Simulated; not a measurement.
# Ru(0001) / 3 layers Tc(0001) / Ru(0001): conductance against the functional, part 2 of 2

Aim: how far does the functional move the conductance of Ru(0001) / 3 layers Tc(0001) / Ru(0001), and what does each rung cost?

unnamed code; plane-wave DFT, LDA, PAW files; ballistic transport by layer matching (Landauer), zero bias (the session's first sound run).

So far, junction conductance per cell (G₀): 0.968 in steps 2, 3 and 4. Also lead conductance per cell (G₀): step 2 (rung 1, LDA) 1.35; step 3 (PBEsol) 1.34; step 4 (PBE) 1.35.

## (5) Rung 4

This rung of a ladder sets the functional to rpbe, with a cutoff of 500 eV.

This step: plane-wave DFT, RPBE, PAW files; ballistic transport by layer matching (Landauer), zero bias.

input.yaml reads:

```yaml
crystal:
  lattice:
    - [2.7058, 0.0, 0.0]
    - [-1.3529, 2.3432915376, 0.0]
    - [0.0, 0.0, 26.0333696816]
  atoms:
    - { symbol: Ru, position: [0.3333333333, 0.6666666667, 0.0411193408] }
    - { symbol: Ru, position: [0.6666666667, 0.3333333333, 0.1233580224] }
    - { symbol: Ru, position: [0.3333333333, 0.6666666667, 0.205596704] }
    - { symbol: Ru, position: [0.6666666667, 0.3333333333, 0.2878353856] }
    - { symbol: Tc, position: [0.3333333333, 0.6666666667, 0.3722633706] }
    - { symbol: Tc, position: [0.6666666667, 0.3333333333, 0.4588806592] }
    - { symbol: Tc, position: [0.3333333333, 0.6666666667, 0.5454979478] }
    - { symbol: Ru, position: [0.6666666667, 0.3333333333, 0.6299259328] }
    - { symbol: Ru, position: [0.3333333333, 0.6666666667, 0.7121646144] }
    - { symbol: Ru, position: [0.6666666667, 0.3333333333, 0.794403296] }
    - { symbol: Ru, position: [0.3333333333, 0.6666666667, 0.8766419776] }
    - { symbol: Ru, position: [0.6666666667, 0.3333333333, 0.9588806592] }
kpoints:
  mp_grid: { grid: [13, 13, 2] }
hamiltonian:
  xc: rpbe
scf:
  occupations: { method: fermi_dirac, width: 0.1 }
output:
  transmission:
    leads: [[0, 2]]
    kmesh: [20, 20]
    e_range: [-0.27, 0.27]
    de: 0.036
```

Command:

```bash
> dft run input.yaml --threads 4 --pin off --max-ram 8192MiB --backend cpu --events-out ev --progress --plain --runs-dir out
```

Numbers of over 12 decimals in the logs are rounded to 6 here.

Log:

```text
[...]
Crystal: 12 atoms, lattice volume = 165.064 Å³
Basis set: ecut = 500 eV, 4115 PW (Γ)
Bands: 114, of which v1, the nominal top of the filled ones, is band 95 counted from 1 (94 counted from 0)
Symmetry: 12 space group operations
[...]
k-points: 42 of 338 (time reversal used)
[...]
--- Transmission ---
  basis      : 61 plane waves across, 48 finite elements along
  points     : 44, standing for a mesh of 20 x 20
[...]
filled         : 15.0 meV under the level at which it is neutral
    channels       : 1.350000e0 a spin
[...]
slowest decay  : 0.0945 /Å at (0.2500, 0.2000)
  junction   : crystal 0 to crystal 0, -0.70 to 21.05 Å
    transmission   : 9.767474e-1 a spin
[...]
resistance     : 2.4027e-4 Ω µm² beyond half of each lead's own
[key lines of the parts left out:]
SCF converged after 10 iterations
Free energy (F): -69189.486998 eV
Fermi energy:    23.327449 eV
```

Wall time 41 s (4 threads of Intel Xeon 6975P-C (Granite Rapids), shared host); peak memory 1.2 GiB.

Numbers from this step:

```
free energy                                                                : -69189.4870 eV
energy at zero smearing                                                    : -69189.3100 eV
Fermi energy                                                               : 23.33 eV
step of the lead's potential                                               : 22.6 meV
estimated errors of the lead's conductance                                 : 0, 8.3, 1.7 % (band edges, k-mesh, distance from neutral)
lead conductance per cell                                                  : 1.351 G₀
estimated errors of the junction's conductance                             : 0.2, 0.3, 8.7, 10.9, 0.9 % (energy step, band edges, k-mesh, leads' steps, distance from neutral)
area resistance that the stack adds (contact term taken off, spin by spin) : 0.2403 fΩ m²
```

The conductance of the junction is 1.2e15 S/m², 0 % under the 1.2e15 S/m² of the last finished run, within the error estimates, leads' steps apart, of 8.7 and 8.7 %. The estimate from the leads' steps, 11 %, is larger still.

## (6) Rung 5

This rung of a ladder sets the functional to r2scan, with a cutoff of 500 eV.

This step: plane-wave DFT, r2SCAN, PAW files; ballistic transport by layer matching (Landauer), zero bias.

input.yaml, as its differences from that of step 5:

```diff
@@ -21,3 +21,3 @@
 hamiltonian:
-  xc: rpbe
+  xc: r2scan
 scf:
```

Log:

```text
[...]
Crystal: 12 atoms, lattice volume = 165.064 Å³
Basis set: ecut = 500 eV, 4115 PW (Γ), exchange–correlation on 80×80×768 points (64 copies of the dense FFT grid, shifted against one another)
Bands: 114, of which v1, the nominal top of the filled ones, is band 95 counted from 1 (94 counted from 0)
Symmetry: 12 space group operations
[...]
k-points: 42 of 338 (time reversal used)
[...]
--- Transmission ---
  basis      : 61 plane waves across, 48 finite elements along
  points     : 44, standing for a mesh of 20 x 20
[...]
filled         : 16.5 meV under the level at which it is neutral
    channels       : 1.320000e0 a spin
[...]
slowest decay  : 0.0947 /Å at (0.2500, 0.2000)
  junction   : crystal 0 to crystal 0, -0.70 to 21.05 Å
    transmission   : 9.744136e-1 a spin
[...]
resistance     : 2.4397e-4 Ω µm² beyond half of each lead's own
[key lines of the parts left out:]
SCF converged after 17 iterations
Free energy (F): -69245.381960 eV
Fermi energy:    23.127195 eV
```

Wall time 52 s (4 threads); peak memory 1.4 GiB; 3 min of CPU time.

This step gave:

| Quantity | Value |
| --- | --- |
| free energy | -69245.3820 eV |
| energy at zero smearing | -69245.2129 eV |
| Fermi energy | 23.13 eV |
| step of the lead's potential | 25.8 meV |
| estimated errors of the lead's conductance | 0, 8.3, 1.8 % (band edges, k-mesh, distance from neutral) |
| lead conductance per cell | 1.347 G₀ |
| conductance of the junction | 1.17e15 S/m² |
| junction conductance per cell | 0.9613 G₀ |
| estimated errors of the junction's conductance | 0.2, 0.7, 8.9, 8.5, 1 % (energy step, band edges, k-mesh, leads' steps, distance from neutral) |
| area resistance that the stack adds (contact term taken off, spin by spin) | 0.2440 fΩ m² |

The conductance of the junction is 1.2e15 S/m², 0.64 % under the 1.2e15 S/m² of the last finished run, within the error estimates, leads' steps apart, of 8.7 and 8.9 %.

## (7) Cost and result by level

Times are for 4 threads of Intel Xeon 6975P-C (Granite Rapids), shared host. The series side by side:

| no. | rung | conductance of the junction (S/m²) | area resistance that the stack adds (contact term taken off, spin by spin) (fΩ m²) | time | memory (GiB) |
| --- | --- | --- | --- | --- | --- |
| 1 | lda | 1.18e15 | 0.2394 | 42 s | 1.2 |
| 2 | pbesol | 1.18e15 | 0.2372 | 40 s | 1.2 |
| 3 | pbe | 1.18e15 | 0.2398 | 42 s | 1.2 |
| 4 | rpbe | 1.18e15 | 0.2403 | 41 s | 1.2 |
| 5 | r2scan | 1.17e15 | 0.2440 | 52 s | 1.4 |

The runs together. The transmission, zone mean by energy, zero at the Fermi level:

| energy (eV) | lda | pbesol | pbe | rpbe | r2scan |
| --- | --- | --- | --- | --- | --- |
| -0.270 | 1.01 | 0.993 | 1.01 | 1.02 | 0.996 |
| -0.234 | 0.961 | 0.959 | 0.973 | 0.978 | 0.948 |
| -0.198 | 0.974 | 0.961 | 0.970 | 0.971 | 0.955 |
| -0.162 | 0.917 | 0.919 | 0.915 | 0.913 | 0.912 |
| -0.126 | 0.915 | 0.913 | 0.913 | 0.913 | 0.908 |
| -0.090 | 0.922 | 0.907 | 0.919 | 0.920 | 0.899 |
| -0.054 | 0.940 | 0.945 | 0.938 | 0.936 | 0.939 |
| -0.018 | 0.959 | 0.936 | 0.957 | 0.958 | 0.927 |
| 0.018 | 0.978 | 0.980 | 0.978 | 0.977 | 0.974 |
| 0.054 | 1.03 | 1.02 | 1.03 | 1.03 | 1.01 |
| 0.090 | 1.02 | 1.02 | 1.01 | 0.996 | 1.02 |
| 0.126 | 0.969 | 0.968 | 0.970 | 0.970 | 0.967 |
| 0.162 | 0.958 | 0.950 | 0.958 | 0.959 | 0.951 |
| 0.198 | 0.951 | 0.939 | 0.952 | 0.956 | 0.942 |
| 0.234 | 0.895 | 0.901 | 0.895 | 0.899 | 0.919 |
| 0.270 | 0.895 | 0.891 | 0.893 | 0.892 | 0.889 |

## (8) Summary of results

* conductance, functional lda: 1.182×10¹⁵ S/m²
* conductance, functional pbesol: 1.183×10¹⁵ S/m²
* conductance, functional pbe: 1.182×10¹⁵ S/m²
* conductance, functional rpbe: 1.182×10¹⁵ S/m²
* conductance, functional r2scan: 1.175×10¹⁵ S/m²

**Reading.** Over the ladder the conductance spans 0.66 %. The choices span 0.66 % in the conductance and a factor of 1.3 in time; none of them is the reference. A lead's potential steps by up to 26 meV from period to period, which the log calls too much, so longer leads could move the result. The program's error estimate for the conductance, leads' steps apart, is near 8.9 %. Tc(0001) is compressed by 1.2 % in plane to fit Ru(0001), at its own atomic volume.

[Logs are printed without paths, hosts, clocks, repeated set-up lines and the standing remarks that a program may print on its own settings, such as how far it seeks lower states.]

[Hosts, paths, dates, database ids (printed as entryN), source tags and the programs' standing remarks are cut or masked in the printed files.]
